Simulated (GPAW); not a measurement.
**O K ELNES/XANES of PbO2 (Fm-3m) from DFT**

Aim: the near-edge shape at the O K edge of PbO2 (Fm-3m), and what the core hole does to it.

Program: GPAW 26.7.0. Level of theory: X-ray absorption from dipole matrix elements to empty bands, plane-wave PAW LDA, without spin-orbit coupling. Results are calculated unless marked as measured.

## Step 1: Set-up

The structure is cubic, space group Fm-3m (No. 225). The conventional cell has a = 5.404 Å, b = 5.404 Å, c = 5.404 Å, α = 90.00°, β = 90.00°, γ = 90.00°. Pb has 8 O at 2.34 Å nearest. Nearest to O lie 4 Pb at 2.34 Å. Farther neighbours and most contacts between anions are not listed.

## Step 2: The field without a hole

The ground state comes first: it tells whether the system has a gap, which decides how the excited electron is treated.

scf.py

```python
import numpy as np
from ase import Atoms
from ase.parallel import parprint, paropen
from gpaw import GPAW, PW, FermiDirac, Mixer, MixerDif, setup_paths
from gpaw.test import gen
setup_paths.insert(0, '.')
gen('O', name='nch1s', xcname='LDA', corehole=(1, 0, 0), write_xml=True)
from gpaw.mpi import world
world.barrier()

atoms = Atoms('PbO2',
    cell=[[0, 2.701992, 2.701992],
     [2.701992, 0, 2.701992],
     [2.701992, 2.701992, 0]],
    scaled_positions=[[0, 0, 0],
     [0.75, 0.75, 0.75],
     [0.25, 0.25, 0.25]],
    pbc=True)
atoms.calc = calc = GPAW(legacy_gpaw=True, mode=PW(500), xc='LDA', setups={1: 'nch1s'},
    kpts={'size': (8, 8, 8), 'gamma': True}, occupations=FermiDirac(0.05),
    charge=0, mixer=Mixer(0.1, 5, 50), maxiter=150,
    convergence={'density': 0.0001}, txt='scf.txt')
energy = atoms.get_potential_energy() + calc.get_reference_energy()
ef = calc.get_fermi_level()
out = dict(energy=energy, fermi=ef, forces=atoms.get_forces().tolist())
parprint(f'all-electron energy {energy:.4f} eV, Fermi level {ef:.4f} eV')
ev = np.array([[calc.get_eigenvalues(k, s) for k in range(len(calc.get_ibz_k_points()))] for s in range(calc.get_number_of_spins())])
out['homo'], out['lumo'], out['counts'] = ev[ev < ef].max(), ev[ev > ef].min(), sorted(set((ev < ef).sum((0, 2)).tolist()))
out['filled'] = (ev[:, 0] < ef).sum(1).tolist()
import json
with paropen('out.json', 'w') as f:
    json.dump(out, f)
```

Launch:

```sh
$ OMP_NUM_THREADS=1 mpirun -n 4 gpaw python scf.py
```

Numbers of over 12 decimals in the logs are rounded to 6 here.

Log:

```text
Input parameters:
  convergence: {density: 0.0001}
  kpts: {gamma: True,
         size: (8, 8, 8)}
  maxiter: 150
  mixer: {backend: pulay,
          beta: 0.1,
          method: separate,
          nmaxold: 5,
          weight: 50}
  mode: {ecut: 500.0,
         name: pw}
  occupations: {fixmagmom: False,
                name: fermi-dirac,
                width: 0.05}
  setups: {1: nch1s}

Initialize ...

[... PAW data sets ...]

Reference energy: -571026.749767  # eV

Spin-paired calculation

[... convergence settings ...]
Symmetries present (total): 24
  [... symmetry matrices ...]

512 k-points: 8 x 8 x 8 Monkhorst-Pack grid + [1/16,1/16,1/16]
29 k-points in the irreducible part of the Brillouin zone
       k-points in crystal coordinates                weights
   0:     0.00000000    0.00000000    0.00000000          1/512
   1:     0.12500000    0.12500000    0.00000000          6/512
   2:     0.12500000    0.12500000    0.12500000          8/512
   3:     0.25000000    0.12500000    0.12500000         12/512
   4:     0.25000000    0.25000000    0.00000000          6/512
   5:     0.25000000    0.25000000    0.12500000         24/512
   6:     0.25000000    0.25000000    0.25000000          8/512
   7:     0.37500000    0.25000000   -0.37500000         24/512
   8:     0.37500000    0.25000000    0.12500000         24/512
   9:     0.37500000    0.25000000    0.25000000         24/512
          ...
  28:     0.50000000    0.50000000    0.50000000          4/512

Wave functions: Plane wave expansion
  Cutoff energy: 500.000 eV
  Number of coefficients (min, max): 965, 1018
  Pulay-stress correction: 0.000000 eV/Ang^3 (de/decut=0.000000)
  Using FFTW library
  Wavefunction extrapolation:
    Improved wavefunction reuse through dual PAW basis

Occupation numbers: Fermi-Dirac:
  width: 0.0500  # eV

Eigensolver
   Davidson(niter=2)

Densities:
  Coarse grid: 20*20*20 grid
  Fine grid: 40*40*40 grid
  Total Charge: 0.000000

Density mixing:
  Method: separate
  Backend: pulay
  Linear mixing parameter: 0.1
  old densities: 5
  Width of damping distribution: 1.1
  Damping of long wavelength oscillations: 50

[... Hamiltonian set-up ...]
Number of atoms: 3
Number of atomic orbitals: 17
Number of bands in calculation: 17
Number of valence electrons: 26
Bands to converge: occupied

... initialized

Initializing position-dependent things.

Density initialized from atomic densities
Creating initial wave functions:
  17 bands from LCAO basis set

                    O

           O

       Pb

Atomic positions and initial magnetic moments

Positions:
   0 Pb     0.000000    0.000000    0.000000    ( 0.0000,  0.0000,  0.0000)
   1 O      4.052988    4.052988    4.052988    ( 0.0000,  0.0000,  0.0000)
   2 O      1.350996    1.350996    1.350996    ( 0.0000,  0.0000,  0.0000)

Unit cell:
           periodic     x           y           z      points  spacing
  1. axis:    yes    0.000000    2.701992    2.701992    20     0.1560
  2. axis:    yes    2.701992    0.000000    2.701992    20     0.1560
  3. axis:    yes    2.701992    2.701992    0.000000    20     0.1560

  Lengths:   3.821194   3.821194   3.821194
  Angles:   60.000000  60.000000  60.000000

Effective grid spacing dv^(1/3) = 0.1702

iter:   1   -20.173390
iter:   2   -18.994589   -0.62  -0.92
iter:   3   -17.993254   -0.51  -1.05
iter:   4   -18.099596   -0.87  -1.44
iter:   5   -17.948929   -2.00  -1.71
iter:   6   -17.946714   -3.79  -2.63
iter:   7   -17.946654c  -4.52  -2.94
iter:   8   -17.946808c  -4.53  -3.18
iter:   9   -17.946690c  -5.41  -3.22
iter:  10   -17.946670c  -5.26  -3.53
iter:  11   -17.946670c  -6.45  -4.06c
iter:  12   -17.946671c  -6.28  -4.17c
iter:  13   -17.946669c  -7.09  -4.23c
iter:  14   -17.946669c  -8.13c -4.95c

Converged after 14 iterations.

Dipole moment: (0.000000, 0.000000, 0.000000) |e|*Ang

Energy contributions relative to reference atoms: (reference = -571026.749767)

Kinetic:        +13.470766
Potential:      -11.089201
External:        +0.000000
XC:             -20.106899
Entropy (-ST):   -0.006798
Local:           -0.217936
SIC:             +0.000000
--------------------------
Free energy:    -17.950068
Extrapolated:   -17.946669

Showing only first 2 kpts
 Kpt  Band  Eigenvalues  Occupancy
  0    11      4.83033    2.00000
  0    12      4.83033    2.00000
  0    13      4.83036    2.00000
  0    14     12.77484    0.00000

  1    11      5.11512    2.00000
  1    12      5.11514    2.00000
  1    13      5.90915    1.85444
  1    14     12.03731    0.00000

Fermi level: 6.03639

No gap
No difference between direct/indirect transitions

Forces in eV/Ang:
  0 Pb   -0.00000   -0.00000    0.00000
  1 O    -0.00000    0.00000   -0.00000
  2 O     0.00000    0.00000    0.00000
Scalar-relativistic atomic LDA calculation for O (Oxygen, Z=8)
Core hole in 1s state (1s occupation: 2.0)
300 radial gridpoints.
|------------------------------------------------|
|------------------------------------------------|
[... the atom generator's iteration count ...]

Energy contributions:
-------------------------
Kinetic:      +74.266897
XC:            -7.772280
Potential:   -141.018865
-------------------------
Total:        -74.524248

state      eigenvalue         ekin         rmax
-----------------------------------------------
1s^2.0 :   -18.772897    28.821965        0.130
2s^2.0 :    -0.872866     3.204810        0.874
2p^4.0 :    -0.337925     2.553337        0.813
-----------------------------------------------
(units: Bohr and Hartree)

Generating PAW setup
Kinetic energy of the core from tauc = 57.689706
Cutoffs:
rc(s)=1.300
rc(p)=1.130
rc(d)=1.170
rc(vbar)=1.300
rc(comp)=1.260
rc(nct)=1.300

Kinetic energy of the core states: 57.643930
Charge: 0.0
Core electrons: 2.0
Valence electrons: 6.0
Pseudo-core charge: 0.000776
Shape function alpha=6.299
Pseudo-electron charge 5.666261
state    eigenvalue         norm
--------------------------------
2s(2) :    -0.872866     1.079797
*s    :     0.127134
2p(4) :    -0.337925     0.876472
*p    :     0.662075
*d    :     0.000000
--------------------------------

Diagonalizing with gridspacing h=0.050

state   all-electron     PAW
-------------------------------
2s:      -0.872866    -0.873954
2p:      -0.337925    -0.341740
*d:                    0.050276
*f:                    0.077289
-------------------------------
all-electron energy -571044.6964 eV, Fermi level 6.0364 eV
```

Elapsed: 3.9 s, on 4 MPI ranks of Arm Neoverse V2, shared host; peak memory 0.17 GiB; 15 s of CPU time.

The mesh shows no gap, so the system is treated as a metal and the core electron is put at the Fermi level (neutral cell).

## Step 3: Spectrum without a core hole, O atom 2

Without a hole the spectrum is the empty density of states of the right symmetry on the absorber, weighted by matrix elements. It needs only the small cell and serves as the baseline. The data set with a hole of occupation 0 only carries the core orbital.

The absorber has 4 Pb at 2.34 Å (tetrahedral, site symmetry -43m).

xas.py

```python
import numpy as np
from ase import Atoms
from ase.parallel import parprint, paropen
from gpaw import GPAW, PW, FermiDirac, Mixer, MixerDif, setup_paths
from gpaw.test import gen
setup_paths.insert(0, '.')
gen('O', name='nch1s', xcname='LDA', corehole=(1, 0, 0), write_xml=True)
from gpaw.mpi import world
world.barrier()

atoms = Atoms('PbO2',
    cell=[[0, 2.701992, 2.701992],
     [2.701992, 0, 2.701992],
     [2.701992, 2.701992, 0]],
    scaled_positions=[[0, 0, 0],
     [0.75, 0.75, 0.75],
     [0.25, 0.25, 0.25]],
    pbc=True)
atoms.calc = calc = GPAW(legacy_gpaw=True, mode=PW(500), xc='LDA', setups={1: 'nch1s'},
    kpts={'size': (11, 11, 11), 'gamma': True}, occupations=FermiDirac(0.1),
    charge=0, mixer=Mixer(0.1, 5, 50), maxiter=150,
    convergence={'density': 0.0001}, txt='scf.txt')
energy = atoms.get_potential_energy() + calc.get_reference_energy()
ef = calc.get_fermi_level()
out = dict(energy=energy, fermi=ef, forces=atoms.get_forces().tolist())
parprint(f'all-electron energy {energy:.4f} eV, Fermi level {ef:.4f} eV')
ev = np.array([[calc.get_eigenvalues(k, s) for k in range(len(calc.get_ibz_k_points()))] for s in range(calc.get_number_of_spins())])
out['homo'], out['lumo'], out['counts'] = ev[ev < ef].max(), ev[ev > ef].min(), sorted(set((ev < ef).sum((0, 2)).tolist()))
out['filled'] = (ev[:, 0] < ef).sum(1).tolist()

from ase.units import Ha
from gpaw.xas import dipole_matrix_elements
nb = int(calc.get_number_of_electrons() / 2) + 27
top = nb
nscf = calc.fixed_density(kpts={'size': (7, 7, 7), 'gamma': True},
    convergence={'eigenstates': 1.0}, txt='nscf.txt')
nscf.diagonalize_full_hamiltonian(nbands=nb)
cell = atoms.cell.array
ops = [cell.T @ U.T @ np.linalg.inv(cell.T) for U in nscf.wfs.kd.symmetry.op_scc]
E = np.arange(-25, 34, 0.1)
fwhm = np.interp(E, [4, 25], [0.9, 3.5])
Y, X, zero, highest = 0, 0, 1e9, 1e9
for spin in range(nscf.get_number_of_spins()):
    wfs = nscf.wfs
    A = dipole_matrix_elements(wfs.setups[1])
    eps = np.zeros((wfs.kd.nibzkpts, nb))
    d = np.zeros((3, A.shape[1], wfs.kd.nibzkpts, nb), complex)
    for kpt in wfs.kpt_u:
        if kpt.s == spin and 1 in kpt.P_ani:
            eps[kpt.k] = kpt.eps_n * Ha
            d[:, :, kpt.k] = (kpt.weight * wfs.nspins / 2) ** 0.5 * np.inner(A, kpt.P_ani[1])
    world.sum(eps)
    world.sum(d)
    T = np.einsum('amkn,bmkn->abkn', d, d.conj()).real
    T = sum(np.einsum('ai,ijkn,bj->abkn', R, T, R) for R in ops) / len(ops)
    empty = eps > ef
    zero, highest = min(zero, eps[empty].min()), min(highest, eps[:, top - 1].min())
    lines = [(eps, T, empty)] if spin == 0 else lines + [(eps, T, empty)]
for eps, T, empty in lines:
    f = np.einsum('aakn->akn', T).reshape(3, -1)
    x = eps.ravel() - zero
    w = np.interp(x, E, fwhm) / 2.35482
    g = np.exp(-0.5 * ((E[:, None] - x) / w) ** 2) / (w * (2 * np.pi) ** 0.5)
    Y = Y + (f * empty.ravel()) @ g.T
    X = X + (f * ~empty.ravel()) @ g.T
out.update(E=E.round(2).tolist(), xas=Y.tolist(), xes=X.tolist(), zero=zero, valid=highest - zero, nk=len(eps), nb=nb)
for i in range(0, len(E), 10):
    parprint(f'{E[i]:7.2f}', *(f'{v:10.3e}' for v in Y[:, i]))
import json
with paropen('out.json', 'w') as f:
    json.dump(out, f)
```

Launch:

```sh
$ OMP_NUM_THREADS=1 mpirun -n 4 gpaw python xas.py
```

Log:

```text
Input parameters:
  convergence: {density: 0.0001}
  kpts: {gamma: True,
         size: (11, 11, 11)}
  maxiter: 150
  mixer: {backend: pulay,
          beta: 0.1,
          method: separate,
          nmaxold: 5,
          weight: 50}
  mode: {ecut: 500.0,
         name: pw}
  occupations: {fixmagmom: False,
                name: fermi-dirac,
                width: 0.1}
  setups: {1: nch1s}

Initialize ...

[...]
*p    :     0.662075
*d    :     0.000000
--------------------------------

Diagonalizing with gridspacing h=0.050

state   all-electron     PAW
-------------------------------
2s:      -0.872866    -0.873954
2p:      -0.337925    -0.341740
*d:                    0.050276
*f:                    0.077289
-------------------------------
all-electron energy -571044.6966 eV, Fermi level 6.1891 eV
[...]
32.00  7.207e-05  7.207e-05  7.207e-05
  33.00  6.114e-05  6.114e-05  6.114e-05
[key lines of the parts left out:]
Converged after 12 iterations.
Dipole moment: (0.000000, 0.000000, 0.000000) |e|*Ang
Free energy:    -17.955274
Fermi level: 6.18913
```

Elapsed: 15 s, on 4 MPI ranks; peak memory 0.31 GiB; 59 s of CPU time.

The O K spectrum, O atom 2, no core hole (energy from the lowest empty level; intensity scaled to a mean of 1 over the first 20 eV):

| E (eV) | intensity |
| --- | --- |
| -2.0 | 0.00 |
| -1.5 | 0.00 |
| -1.0 | 0.00 |
| -0.5 | 0.06 |
| 0.0 | 0.17 |
| 0.5 | 0.41 |
| 1.0 | 1.23 |
| 1.5 | 2.94 |
| 2.0 | 4.04 |
| 2.5 | 1.78 |
| 3.0 | 0.20 |
| 3.5 | 0.00 |
| 4.0 | 0.00 |
| 4.5 | 0.01 |
| 5.0 | 0.07 |
| 5.5 | 0.29 |
| 6.0 | 0.67 |
| 6.5 | 1.07 |
| 7.0 | 1.24 |
| 7.5 | 1.26 |
| 8.0 | 1.60 |
| 8.5 | 2.23 |
| 9.0 | 2.55 |
| 9.5 | 2.28 |
| 10.0 | 1.68 |
| 10.5 | 1.06 |
| 11.0 | 0.60 |
| 11.5 | 0.35 |
| 12.0 | 0.25 |
| 12.5 | 0.23 |
| 13.0 | 0.25 |
| 13.5 | 0.30 |
| 14.0 | 0.41 |
| 14.5 | 0.55 |
| 15.0 | 0.65 |
| 15.5 | 0.69 |
| 16.0 | 0.72 |
| 16.5 | 0.80 |
| 17.0 | 0.94 |
| 17.5 | 1.10 |
| 18.0 | 1.21 |
| 18.5 | 1.25 |
| 19.0 | 1.22 |
| 19.5 | 1.16 |
| 20.0 | 1.10 |
| 20.5 | 1.06 |
| 21.0 | 1.03 |
| 21.5 | 0.98 |
| 22.0 | 0.89 |
| 22.5 | 0.77 |
| 23.0 | 0.66 |
| 23.5 | 0.56 |
| 24.0 | 0.49 |
| 24.5 | 0.46 |
| 25.0 | 0.45 |
| 25.5 | 0.45 |
| 26.0 | 0.46 |
| 26.5 | 0.45 |
| 27.0 | 0.45 |
| 27.5 | 0.46 |
| 28.0 | 0.49 |
| 28.5 | 0.54 |
| 29.0 | 0.61 |
| 29.5 | 0.69 |
| 30.0 | 0.78 |
| 30.5 | 0.84 |
| 31.0 | 0.87 |
| 31.5 | 0.86 |
| 32.0 | 0.81 |

Main maxima below 24 eV (height): 1.9 eV (4.10), 9.0 eV (2.55) and 18.5 eV (1.25). A K edge sees empty p states on the absorber.

The same matrix elements for filled bands give the O K emission of O atom 2 (ground-state approximation; energy from the lowest empty level, largest value 1):

| E (eV) | emission |
| --- | --- |
| -24.00 | 0.00 |
| -23.25 | 0.00 |
| -22.50 | 0.00 |
| -21.75 | 0.00 |
| -21.00 | 0.00 |
| -20.25 | 0.00 |
| -19.50 | 0.00 |
| -18.75 | 0.00 |
| -18.00 | 0.00 |
| -17.25 | 0.00 |
| -16.50 | 0.00 |
| -15.75 | 0.01 |
| -15.00 | 0.01 |
| -14.25 | 0.00 |
| -13.50 | 0.00 |
| -12.75 | 0.00 |
| -12.00 | 0.00 |
| -11.25 | 0.00 |
| -10.50 | 0.00 |
| -9.75 | 0.00 |
| -9.00 | 0.00 |
| -8.25 | 0.05 |
| -7.50 | 0.06 |
| -6.75 | 0.05 |
| -6.00 | 0.02 |
| -5.25 | 0.06 |
| -4.50 | 0.26 |
| -3.75 | 0.40 |
| -3.00 | 0.47 |
| -2.25 | 0.38 |
| -1.50 | 0.67 |
| -0.75 | 0.98 |
| 0.00 | 0.29 |
| 0.75 | 0.01 |
| 1.50 | 0.00 |
| 2.25 | 0.00 |
| 3.00 | 0.00 |

Emission maxima: -3.2 eV (0.48) and -0.8 eV (1.00).

## Step 4: Reference energy of the supercell

The photon energy needs a difference of total energies, so the cell and mesh of the coming hole run are first run without a hole.

scf.py, as its differences from that of step 2:

```diff
@@ -10,12 +10,27 @@
 
-atoms = Atoms('PbO2',
-    cell=[[0, 2.701992, 2.701992],
-     [2.701992, 0, 2.701992],
-     [2.701992, 2.701992, 0]],
+atoms = Atoms('Pb6O12',
+    cell=[[-2.701992, -5.403984, -2.701992],
+     [-2.701992, 2.701992, 5.403984],
+     [-2.701992, 2.701992, -5.403984]],
     scaled_positions=[[0, 0, 0],
-     [0.75, 0.75, 0.75],
-     [0.25, 0.25, 0.25]],
+     [0.33333333, 0.16666667, 0.5],
+     [0.66666667, 0.33333333, 0],
+     [0, 0.5, 0.5],
+     [0.33333333, 0.66666667, 0],
+     [0.66666667, 0.83333333, 0.5],
+     [0, 0.875, 0.625],
+     [0.33333333, 0.04166667, 0.125],
+     [0.66666667, 0.20833333, 0.625],
+     [0, 0.375, 0.125],
+     [0.33333333, 0.54166667, 0.625],
+     [0.66666667, 0.70833333, 0.125],
+     [0.66666667, 0.95833333, 0.875],
+     [0, 0.125, 0.375],
+     [0.33333333, 0.29166667, 0.875],
+     [0.66666667, 0.45833333, 0.375],
+     [0, 0.625, 0.875],
+     [0.33333333, 0.79166667, 0.375]],
     pbc=True)
-atoms.calc = calc = GPAW(legacy_gpaw=True, mode=PW(500), xc='LDA', setups={1: 'nch1s'},
-    kpts={'size': (8, 8, 8), 'gamma': True}, occupations=FermiDirac(0.05),
+atoms.calc = calc = GPAW(legacy_gpaw=True, mode=PW(500), xc='LDA', setups={6: 'nch1s'},
+    kpts={'size': (3, 3, 3), 'gamma': True}, occupations=FermiDirac(0.1),
     charge=0, mixer=Mixer(0.1, 5, 50), maxiter=150,
```

Launch:

```sh
$ OMP_NUM_THREADS=1 mpirun -n 4 gpaw python scf.py
```

Log:

```text
Input parameters:
  convergence: {density: 0.0001}
  kpts: {gamma: True,
         size: (3, 3, 3)}
  maxiter: 150
  mixer: {backend: pulay,
          beta: 0.1,
          method: separate,
          nmaxold: 5,
          weight: 50}
  mode: {ecut: 500.0,
         name: pw}
  occupations: {fixmagmom: False,
                name: fermi-dirac,
                width: 0.1}
  setups: {6: nch1s}

Initialize ...

[...]
2s(2) :    -0.872866     1.079797
*s    :     0.127134
2p(4) :    -0.337925     0.876472
*p    :     0.662075
*d    :     0.000000
--------------------------------

Diagonalizing with gridspacing h=0.050

state   all-electron     PAW
-------------------------------
2s:      -0.872866    -0.873954
2p:      -0.337925    -0.341740
*d:                    0.050276
*f:                    0.077289
-------------------------------
all-electron energy -3426268.2085 eV, Fermi level 6.2685 eV
[key lines of the parts left out:]
Converged after 13 iterations.
Dipole moment: (0.000000, 0.000000, 0.000000) |e|*Ang
Free energy:   -107.741102
Fermi level: 6.26849
```

Run time: 41 s. Hardware: 4 MPI ranks; peak memory 0.29 GiB; 2.7 min of CPU time.

Reference energy: -3426268.209 eV with the cores included.

(Part 1 of 2 ends here.)

[Banner, clock and machine lines of the logs are left out without a mark of their own.]

[Logs are printed without paths, hosts, clocks, repeated set-up lines and the standing remarks that a program may print on its own settings, such as how far it seeks lower states.]

[Hosts, paths, dates, database ids (printed as entryN), source tags and the programs' standing remarks are cut or masked in the printed files.]

[Lists of maxima count a maximum above −3 eV only where it reaches 4 % of the highest in the window and stands out from its surroundings by 2 % of it (1.5 % where it reaches 55 %); shoulders and weaker maxima are passed over, and of the rest the first, up to two pre-edge ones and the few strongest are named.]
